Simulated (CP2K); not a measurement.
**Near-edge X-ray absorption of hexafluoroethane by TDDFT**

Where do the core excitations of hexafluoroethane lie (F K edge), and which settings decide that?

Main program and level: CP2K 2026.2; linear-response TDDFT with core-valence separation, all-electron GAPW.

## Step 1: The structure

Bond lengths: F1–C2 1.357 Å, C2–F3 1.357 Å, C2–F4 1.357 Å, C2–C5 1.530 Å, C5–F6 1.357 Å, C5–F7 1.357 Å, C5–F8 1.357 Å. Angles: F1–C2–F3 106.8°, F1–C2–F4 106.8°, F1–C2–C5 112.0°, F3–C2–F4 106.8°, F3–C2–C5 112.0°, F4–C2–C5 112.0°, C2–C5–F6 112.0°, C2–C5–F7 112.0°, C2–C5–F8 112.0°, F6–C5–F7 106.8°, F6–C5–F8 106.8°, F7–C5–F8 106.8°.

## Step 2: Geometry

The start structure is a rough guess, built from the bonding pattern.

Contents of run.inp:

```
&GLOBAL
  PROJECT mol
  RUN_TYPE GEO_OPT
  PRINT_LEVEL LOW
  PREFERRED_DIAG_LIBRARY SCALAPACK
&END GLOBAL
&MOTION
  &GEO_OPT
    OPTIMIZER BFGS
    MAX_ITER 60
    MAX_FORCE 6.0E-4
    MAX_DR 6.0E-3
    RMS_DR 3.0E-3
  &END GEO_OPT
&END MOTION
&FORCE_EVAL
  &DFT
    BASIS_SET_FILE_NAME BASIS_MOLOPT_UZH
    POTENTIAL_FILE_NAME POTENTIAL_UZH
    CHARGE 0
    &MGRID
      CUTOFF 320
      REL_CUTOFF 40
    &END MGRID
    &SCF
      EPS_SCF 1.0E-6
      MAX_SCF 60
    &END SCF
    &XC
      &XC_FUNCTIONAL PBE
      &END XC_FUNCTIONAL
    &END XC
  &END DFT
  &SUBSYS
    &CELL
      ABC 10 10 10
      PERIODIC XYZ
    &END CELL
    &TOPOLOGY
      &CENTER_COORDINATES
      &END CENTER_COORDINATES
    &END TOPOLOGY
    &COORD
      F     1.428700   -0.298300   -1.036900
      C     0.752500   -0.069100    0.117600
      F     1.285800    1.050400    0.669800
      F     1.044000   -1.097300    0.954600
      C    -0.752500    0.069100   -0.117600
      F    -1.044000    1.097300   -0.954500
      F    -1.285800   -1.050400   -0.669800
      F    -1.428700    0.298300    1.036900
    &END COORD
    &KIND F
      BASIS_SET TZV2P-MOLOPT-PBE-GTH-q7
      POTENTIAL GTH-PBE-q7
    &END KIND
    &KIND C
      BASIS_SET TZV2P-MOLOPT-PBE-GTH-q4
      POTENTIAL GTH-PBE-q4
    &END KIND
  &END SUBSYS
&END FORCE_EVAL
```

Started as:

```bash
$ OMP_NUM_THREADS=2 cp2k.psmp -i run.inp -o run.out
```

Numbers of over 12 decimals in the logs are rounded to 6 here.

Log:

```text
 [... set-up and first SCF ...]
    11 DIIS/Diag.  0.28E-05    0.4     0.00000079      -156.8433417609 -4.51E-10
  *** SCF run converged in    11 steps ***
  Electronic density on regular grids:        -49.9999998920        0.0000001080
  Core density on regular grids:               49.9999999988       -0.0000000012
  Total charge density on r-space grids:        0.0000001068
  Total charge density g-space grids:           0.0000001068
  Overlap energy of the core charge distribution:               1.9017e-08
[...]
Total charge density on r-space grids:        0.0000000409
  Total charge density g-space grids:           0.0000000409
  Overlap energy of the core charge distribution:               1.51426e-08
  Self energy of the core charge distribution:               -412.783109
  Core Hamiltonian energy:                                    116.824029
  Hartree energy:                                             170.506482
  Exchange-correlation energy:                                -31.394754
  Total energy:                                              -156.847352
 ENERGY| Total FORCE_EVAL ( QS ) energy [hartree]           -156.847352
```

The job ended after 3.8 min (2 threads of Arm Neoverse V2, shared host; peak memory 0.6 GiB).

The optimisation converged. Bond lengths (Å): F1–C2 1.352, C2–F3 1.354, C2–F4 1.353, C2–C5 1.568, C5–F6 1.357, C5–F7 1.353, C5–F8 1.349.

## Step 3: F K edge, PBEh(45%), aug-cc-pVDZ

One atom of each bonding pattern is excited: F1 (bonded to C), counted 6 times.

Contents of run.inp:

```
&GLOBAL
  PROJECT mol
  RUN_TYPE ENERGY
  PRINT_LEVEL LOW
  PREFERRED_DIAG_LIBRARY SCALAPACK
&END GLOBAL
&FORCE_EVAL
  &DFT
    BASIS_SET_FILE_NAME EMSL_BASIS_SETS
    POTENTIAL_FILE_NAME POTENTIAL
    AUTO_BASIS RI_XAS MEDIUM
    CHARGE 0
    &MGRID
      CUTOFF 300
      REL_CUTOFF 50
      NGRIDS 5
    &END MGRID
    &QS
      METHOD GAPW
    &END QS
    &POISSON
      PERIODIC NONE
      PSOLVER WAVELET
    &END POISSON
    &SCF
      SCF_GUESS ATOMIC
      EPS_SCF 1.0E-07
      MAX_SCF 60
    &END SCF
    &XC
      &XC_FUNCTIONAL
        &HYB_GGA_XC_PBEH
          _BETA 0.45
        &END HYB_GGA_XC_PBEH
      &END XC_FUNCTIONAL
      &HF
        FRACTION 0.45
        &MEMORY
          MAX_MEMORY 3600
        &END MEMORY
      &END HF
    &END XC
    &XAS_TDP
      &DONOR_STATES
        DEFINE_EXCITED BY_INDEX
        ATOM_LIST 1
        STATE_TYPES 1s
        N_SEARCH 8
        LOCALIZE
      &END DONOR_STATES
      TAMM_DANCOFF T
      N_EXCITED 30
      GRID F 150 200
      &KERNEL
        RI_REGION 3
        &XC_FUNCTIONAL
          &HYB_GGA_XC_PBEH
            _BETA 0.45
          &END HYB_GGA_XC_PBEH
        &END XC_FUNCTIONAL
        &EXACT_EXCHANGE
          FRACTION 0.45
        &END EXACT_EXCHANGE
      &END KERNEL
    &END XAS_TDP
    &LOCALIZE
    &END LOCALIZE
  &END DFT
  &SUBSYS
    &CELL
      ABC 11 11 11
      PERIODIC NONE
    &END CELL
    &TOPOLOGY
      &CENTER_COORDINATES
      &END CENTER_COORDINATES
    &END TOPOLOGY
    &COORD
      F     1.421683   -0.303968   -1.030365
      C     0.769024   -0.075234    0.131873
      F     1.237293    1.058599    0.705782
      F     1.023297   -1.111649    0.963661
      C    -0.768519    0.073474   -0.136161
      F    -1.008252    1.106943   -0.982095
      F    -1.259693   -1.066586   -0.674908
      F    -1.414833    0.318421    1.022214
    &END COORD
    &KIND F
      BASIS_SET aug-cc-pVDZ
      POTENTIAL ALL
    &END KIND
    &KIND C
      BASIS_SET aug-cc-pVDZ
      POTENTIAL ALL
    &END KIND
  &END SUBSYS
&END FORCE_EVAL
```

Log:

```text
[banner, memory and clock lines left out]
 [... set-up lines ...]
 [... banner ...]
 TOTAL NUMBERS AND MAXIMUM NUMBERS
  Total number of            - Atomic kinds:                                   2
                             - Atoms:                                          8
                             - Shell sets:                                    64
                             - Shells:                                        72
                             - Primitive Cartesian functions:                136
                             - Cartesian basis functions:                    200
                             - Spherical basis functions:                    184
  Maximum angular momentum of the orbital basis functions:                     2
 SCF PARAMETERS         Density guess:                                    ATOMIC
                        max_scf:                                              60
                        max_scf_history:                                       0
                        max_diis:                                              4
                        eps_scf:                                        1.00E-07
                        eps_scf_history:                                0.00E+00
                        eps_diis:                                       1.00E-01
                        eps_eigval:                                     1.00E-05
                        level_shift [a.u.]:                             0.000000
                        Mixing method:                           DIRECT_P_MIXING
                        No outer SCF
 Extrapolation method: initial_guess
 Number of electrons:                                                         66
 Number of occupied orbitals:                                                 33
 Number of molecular orbitals:                                                33
 Number of orbital functions:                                                184
 Number of independent orbital functions:                                    184
 SCF WAVEFUNCTION OPTIMIZATION
  Step     Update method      Time    Convergence         Total energy    Change
     1 P_Mix/Diag. 0.40E+00   10.1     0.45522595      -676.1144714159 -6.76E+02
     2 P_Mix/Diag. 0.40E+00    1.8     0.25371697      -675.4029208743  7.12E-01
     3 P_Mix/Diag. 0.40E+00    1.7     0.16082586      -675.0709412893  3.32E-01
     4 P_Mix/Diag. 0.40E+00    1.7     0.10581146      -674.9098342472  1.61E-01
     5 P_Mix/Diag. 0.40E+00    1.7     0.07014822      -674.8274052737  8.24E-02
     6 DIIS/Diag.  0.54E-02    1.6     0.05548016      -674.7832690138  4.41E-02
     7 DIIS/Diag.  0.47E-03    1.6     0.00033186      -674.7251236327  5.81E-02
     8 DIIS/Diag.  0.19E-03    1.6     0.00047123      -674.7251248595 -1.23E-06
     9 DIIS/Diag.  0.22E-03    1.6     0.00028700      -674.7251249836 -1.24E-07
    10 DIIS/Diag.  0.25E-04    1.7     0.00002515      -674.7251251707 -1.87E-07
    11 DIIS/Diag.  0.37E-05    1.6     0.00000183      -674.7251251738 -3.12E-09
    12 DIIS/Diag.  0.12E-05    1.6     0.00000062      -674.7251251739 -4.88E-11
    13 DIIS/Diag.  0.12E-05    1.6     0.00000030      -674.7251251739 -1.59E-12
    14 DIIS/Diag.  0.10E-06    1.6     0.00000003      -674.7251251739 -1.36E-12
  *** SCF run converged in    14 steps ***
  Electronic density on regular grids:        -43.8695546494       22.1304453506
  Core density on regular grids:               66.0000000000        0.0000000000
  Hard and soft densities (Lebedev):         -199.4224399979     -177.2920022839
  Total Rho_soft + Rho1_hard - Rho1_soft      -65.9999923634
  Total charge density (r-space):               0.0000076366
  Total Rho_soft + Rho0_soft (g-space):         0.0000067715
  Overlap energy of the core charge distribution:               8.95674e-08
  Self energy of the core charge distribution:               -685.605831
  Core Hamiltonian energy:                                    -43.467860
  Hartree energy:                                              90.254884
  Exchange-correlation energy:                                -14.297588
  Hartree-Fock Exchange energy:                               -31.783325
  GAPW| Exc from hard and soft atomic rho1:                   -26.843525
  GAPW| local Eh = 1 center integrals:                         37.018120
  Total energy:                                              -674.725125
  !===========================================================================!
  !                              XAS TDP                                      !
  !    Starting TDDFPT driven X-rays absorption spectroscopy calculations     !
  !===========================================================================!
  # Create and initialize the XAS_TDP environment
 LOCALIZE| The spread relative to a set of orbitals is computed
 LOCALIZE| Orbitals to be localized: Those with index between          1 and        8
 LOCALIZE| Spread defined by the Berry phase operator
 LOCALIZE| Optimal unitary transformation generated by Jacobi algorithm
  XAS_TDP| Reference calculation: Restricted Closed-Shell Kohn-Sham
  XAS_TDP| Tamm-Dancoff Approximation (TDA): On
  XAS_TDP| Transition Dipole Representation: VELOCITY
  XAS_TDP| EPS_PGF_XAS: 1.0E-05 (= EPS_PGF_ORB)
  XAS_TDP| EPS_FILTER: 1.0E-10
  XAS_TDP| Radial Grid(s) Info: Kind,  na,  nr
                                   F, 150, 200
  XAS_TDP| RI Region's Radius:  3.00 Ang
  XAS_TDP| XC Kernel Functional(s) used for the kernel:
 [... set-up lines ...]
  XAS_TDP| Exact Exchange Kernel: Yes
  EXACT_EXCHANGE| Scale: 0.450
  EXACT_EXCHANGE| Potential : Coulomb
  EXACT_EXCHANGE| EPS_SCREENING: 1.0E-08
  XAS_TDP| Overlap matrix occupation:  1.00
  # Localizing core orbitals for better identification
    Spread Functional     sum_in -w_i ln(|z_in|^2)    sum_in w_i(1-|z_in|^2)
                          sum_in w_i(1-|z_in|^2)/n
    Initial Spread (Berry) :                 5.2364385469        4.8271905698
                                             0.6033988212
    Localization by iterative Jacobi rotation
    Localization  for spin   1 converged in      3 iterations
    Spread Functional     sum_in -w_i ln(|z_in|^2)    sum_in w_i(1-|z_in|^2)
                          sum_in w_i(1-|z_in|^2)/n
    Total Spread (Berry) :                   0.4472367594        0.4467836822
                                             0.0558479603
  # Diagonalize localized MOs wrt the KS matrix in the subspace of each excited
    atom for better donor state identification.
  # Assign the relevant subset of the    8  lowest energy MOs to excited atoms
                    Associated    Associated        Distance to   MO spread (Ang^2)
  Spin  MO index    atom index     atom kind    MO center (Ang)   -w_i ln(|z_ij|^2)
     1         2             1             F          7.893E-05           1.170E-02
  # Integrating the xc kernel on the atomic grids ...
      Excited atom, natoms in RI_REGION:
                 1                    7
  # Computing the RI 3-center Coulomb integrals ...
  # Computing the RI 3-center Exchange integrals for batch    1(/   1) of 1 atoms of kind: F
  # Start of calculations for donor state of type 1s for atom   1 of kind F
    The following localized MO(s) have been associated with the donor state(s)
    based on the overlap with the components of a minimal STO basis:
                                             Spin   MO index     overlap(sum)
                                                1          2          0.99781
    The next best overlap for spin 1 is 0.00000 for MO with index    1
    Mulliken population analysis retricted to the associated MO(s) yields:
                                                  Spin  MO index     charge
                                                     1         2      0.998
    Calculations done:
    First singlet XAS excitation energy (eV):                684.372692
  !===========================================================================!
  !     End of TDDFPT driven X-rays absorption spectroscopy calculations      !
  !===========================================================================!
 ENERGY| Total FORCE_EVAL ( QS ) energy [hartree]           -674.725125
```

Run time: 38 s. Hardware: 2 threads; peak memory 1.7 GiB; 67 s of CPU time.

184 basis functions. The leading line of an atom is its first one with 35 % of the strongest within 2.5 eV of its lowest line over the strength cut. The first lines with a strength over 0.0015, states within 0.01 eV together:

| atom | energy (eV) | states | strength, one atom |
| --- | --- | --- | --- |
| F1 (bonded to C), 6 alike | 684.37 | 1 | 0.0377 |
|  | 686.33 | 1 | 0.0082 |
|  | 686.42 | 1 | 0.0050 |
|  | 687.15 | 1 | 0.0107 |
|  | 688.72 | 1 | 0.0019 |
|  | 688.93 | 1 | 0.0037 |
|  | 689.84 | 1 | 0.0027 |

On this uncorrected scale the thresholds (GW2X ionisation energy less its shift, from the run below) lie at F1 687.9 eV; lines above them are discretised continuum.

Broadened with Gaussians of full width 0.5 eV, alike atoms added (oscillator strength per eV; rows of zeros left out):

| E (eV) | sum |
| --- | --- |
| 683.75 | 0.006 |
| 684.00 | 0.092 |
| 684.25 | 0.358 |
| 684.50 | 0.354 |
| 684.75 | 0.089 |
| 685.00 | 0.006 |
| 685.75 | 0.003 |
| 686.00 | 0.036 |
| 686.25 | 0.127 |
| 686.50 | 0.120 |
| 686.75 | 0.050 |
| 687.00 | 0.094 |
| 687.25 | 0.112 |
| 687.50 | 0.045 |
| 687.75 | 0.013 |
| 688.00 | 0.004 |
| 688.25 | 0.006 |
| 688.50 | 0.029 |
| 688.75 | 0.066 |
| 689.00 | 0.057 |
| 689.25 | 0.016 |
| 689.50 | 0.011 |
| 689.75 | 0.038 |
| 690.00 | 0.051 |
| 690.25 | 0.027 |
| 690.50 | 0.018 |
| 690.75 | 0.039 |
| 691.00 | 0.074 |
| 691.25 | 0.146 |
| 691.50 | 0.115 |
| 691.75 | 0.037 |
| 692.00 | 0.010 |
| 692.25 | 0.008 |
| 692.50 | 0.007 |
| 692.75 | 0.006 |
| 693.00 | 0.010 |
| 693.25 | 0.016 |
| 693.50 | 0.025 |
| 693.75 | 0.020 |
| 694.00 | 0.018 |
| 694.25 | 0.009 |
| 694.50 | 0.003 |
| 694.75 | 0.003 |

## Step 4: GW2X correction, F K edge

Changed: GW2X switched on. The orbitals of the earlier run with this functional and basis are copied in, so most of the SCF is skipped.

run.inp, as its differences from that of step 3:

```diff
@@ -25,3 +25,3 @@
     &SCF
-      SCF_GUESS ATOMIC
+      SCF_GUESS RESTART
       EPS_SCF 1.0E-07
@@ -64,2 +64,4 @@
       &END KERNEL
+      &GW2X
+      &END GW2X
     &END XAS_TDP
```

Log:

```text
 [... SCF ...]
 Total energy:                                              -674.725125
 [...]
  # Start of calculations for donor state of type 1s for atom   1 of kind F
    The following localized MO(s) have been associated with the donor state(s)
    based on the overlap with the components of a minimal STO basis:
                                             Spin   MO index     overlap(sum)
                                                1          2          0.99781
    The next best overlap for spin 1 is 0.00000 for MO with index    1
    Mulliken population analysis retricted to the associated MO(s) yields:
                                                  Spin  MO index     charge
                                                     1         2      0.998
    - GW2X correction for donor MO with spin  1 and MO index    2:
                             iteration                convergence (eV)
                                     1                       19.628257
                                     2                        3.956220
                                     3                        0.064137
                                     4                        0.000015
      Final GW2X shift for this donor MO (eV):   6.645001
    Calculations done:
    First singlet XAS excitation energy (eV):                691.017694
    Ionization potentials for XPS (GW2X):                    694.580241
  !===========================================================================!
  !     End of TDDFPT driven X-rays absorption spectroscopy calculations      !
  !===========================================================================!
 ENERGY| Total FORCE_EVAL ( QS ) energy [hartree]           -672.430299
```

Elapsed: 18 s, on 2 threads; peak memory 1.7 GiB.

The closing ENERGY line (-672.430 Ha) differs from the SCF total energy (-674.725 Ha); it is printed after the GW2X step and isn't used here.

Against PBEh(45%) in aug-cc-pVDZ, the leading line moves by +6.65 eV, to 691.02 eV.

| atom | GW2X shift (eV) | core ionisation energy (eV) | leading line (eV) | term value (eV) |
| --- | --- | --- | --- | --- |
| F1 | 6.65 | 694.58 | 691.02 | 3.56 |

## Step 5: Another functional, F K edge

Changed: functional from PBEh(45%) to PBEh(60%).

run.inp, as its differences from that of step 3:

```diff
@@ -32,3 +32,3 @@
         &HYB_GGA_XC_PBEH
-          _BETA 0.45
+          _BETA 0.60
         &END HYB_GGA_XC_PBEH
@@ -36,3 +36,3 @@
       &HF
-        FRACTION 0.45
+        FRACTION 0.6
         &MEMORY
@@ -57,3 +57,3 @@
           &HYB_GGA_XC_PBEH
-            _BETA 0.45
+            _BETA 0.60
           &END HYB_GGA_XC_PBEH
@@ -61,3 +61,3 @@
         &EXACT_EXCHANGE
-          FRACTION 0.45
+          FRACTION 0.6
         &END EXACT_EXCHANGE
```

Log:

```text
 [... SCF ...]
 Total energy:                                              -674.732808
 [...]
  # Start of calculations for donor state of type 1s for atom   1 of kind F
    The following localized MO(s) have been associated with the donor state(s)
    based on the overlap with the components of a minimal STO basis:
                                             Spin   MO index     overlap(sum)
                                                1          2          0.99803
    The next best overlap for spin 1 is 0.00000 for MO with index    1
    Mulliken population analysis retricted to the associated MO(s) yields:
                                                  Spin  MO index     charge
                                                     1         2      0.998
    Calculations done:
    First singlet XAS excitation energy (eV):                690.751177
  !===========================================================================!
  !     End of TDDFPT driven X-rays absorption spectroscopy calculations      !
  !===========================================================================!
 ENERGY| Total FORCE_EVAL ( QS ) energy [hartree]           -674.732808
```

Wall time 37 s (2 threads); peak memory 1.6 GiB.

Against PBEh(45%) in aug-cc-pVDZ, the leading line moves by +6.38 eV, to 690.75 eV; the strength of F1's goes from 0.0377 to 0.0471. The next line of F1 over the strength cut lies 3.32 eV higher, against 1.96.

(Continued in part 2 of 2.)

[Banner, clock and machine lines of the logs are left out without a mark of their own.]

[Logs are printed without paths, hosts, clocks, repeated set-up lines and the standing remarks that a program may print on its own settings, such as how far it seeks lower states.]

[Hosts, paths, dates, database ids (printed as entryN), source tags and the programs' standing remarks are cut or masked in the printed files.]
